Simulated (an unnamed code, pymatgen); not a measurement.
# What cell gives these lines?

A single-phase powder gives the lines below with neutrons of λ = 1.494 Å. Its formula is YFeRu. Its calculated density is 7.96 g/cm³.

Simulated with pymatgen: kinematic powder neutron diffraction, constant wavelength, bound coherent scattering lengths of natural elements, Lorentz factor 1/(sin² θ cos θ), nuclear scattering alone; isotropic B of 0.61 Å² (Ru), 0.88 Å² (Y) and 0.71 Å² (Fe). Listed are the 25 strongest lines between 10° and 70°.

```csv
2θ (°),I
19.773,13.9
32.235,17.0
33.092,37.5
33.676,4.3
38.419,73.9
38.959,51.0
39.269,35.4
39.356,100.0
40.169,59.2
41.369,55.9
47.308,12.5
47.691,6.2
52.426,4.3
58.026,12.6
58.735,2.9
59.648,10.2
59.856,11.9
62.009,21.1
62.292,41.9
63.210,20.4
63.393,28.8
63.429,14.4
63.988,14.2
67.451,24.2
69.440,92.1
```

**Task.** Index the lines, give the cell and say what the absences tell of the space group.

The lines index on orthorhombic axes, where 1/d² = h²/a² + k²/b² + l²/c². Least squares over the listed lines gives 1/a² = 0.037591, 1/b² = 0.034527 and 1/c² = 0.018306 Å⁻².

```
2θ (°)  1/d² obs  hkl  1/d² calc
19.773   0.05283  011    0.05283
32.235   0.13811  020    0.13811
33.092   0.14534  112    0.14534
33.676   0.15037  200    0.15037
38.419   0.19400  121    0.19401
38.959   0.19928  013    0.19928
39.269   0.20234  103    0.20234
39.356   0.20320  211    0.20320
40.169   0.21134  022    0.21133
41.369   0.22359  202    0.22359
47.308   0.28847  220    0.28847
47.691   0.29289  004    0.29289
52.426   0.34965  213    0.34965
58.026   0.42156  132    0.42156
58.735   0.43100  024    0.43100
59.648   0.44326  204    0.44326
59.856   0.44607  312    0.44607
62.009   0.47550  033    0.47550
62.292   0.47941  231    0.47942
63.210   0.49218  015    0.49217
63.393   0.49473  321    0.49474
63.429   0.49524  105    0.49524
63.988   0.50307  303    0.50308
67.451   0.55243  040    0.55243
69.440   0.58136  224    0.58137
```

Cell: a = 5.1577 Å, b = 5.3817 Å, c = 7.3910 Å; volume 205.2 Å³. The axes may be named in another order, which changes the symbols below.

All indices obey h+k+l=2n, so the lattice is body-centred (I). Further conditions: hk0: k=2n (conditions on zones mark glide planes, those on rows screw axes). Absences alone leave I2mb, Im2a, Imma and Immb; intensities must choose among them.

Z = ρV/(1.6605 M) = 7.96 × 205.2/(1.6605 × 245.82) = 4.00, so Z = 4.

Structure used (YFeRu, Imma (no. 74)):

```csv
site,atom,x,y,z
4b,Ru,0,0,1/2
4e,Y,1/2,1/4,5/8
4c,Fe,1/4,1/4,1/4
```

The structure is made up (other elements in a known structure type) and was relaxed with DFT (PBE) in that symmetry; it need not be stable.

Run times and hardware (YFeRu), all on 4 threads of Arm Neoverse V1, shared host:

| program | run | level | atoms | k-mesh | cutoff | wall time |
| --- | --- | --- | --- | --- | --- | --- |
| pymatgen | neutron powder pattern | – | – | – | – | 1.5 s |
| unnamed code | cell relaxation | PBE, spin-polarised | 6 | 7×7×7 | 420 eV | 2 min |

[Logs are printed without paths, hosts, clocks, repeated set-up lines and the standing remarks that a program may print on its own settings, such as how far it seeks lower states.]

[A formula made up here can match a known compound.]
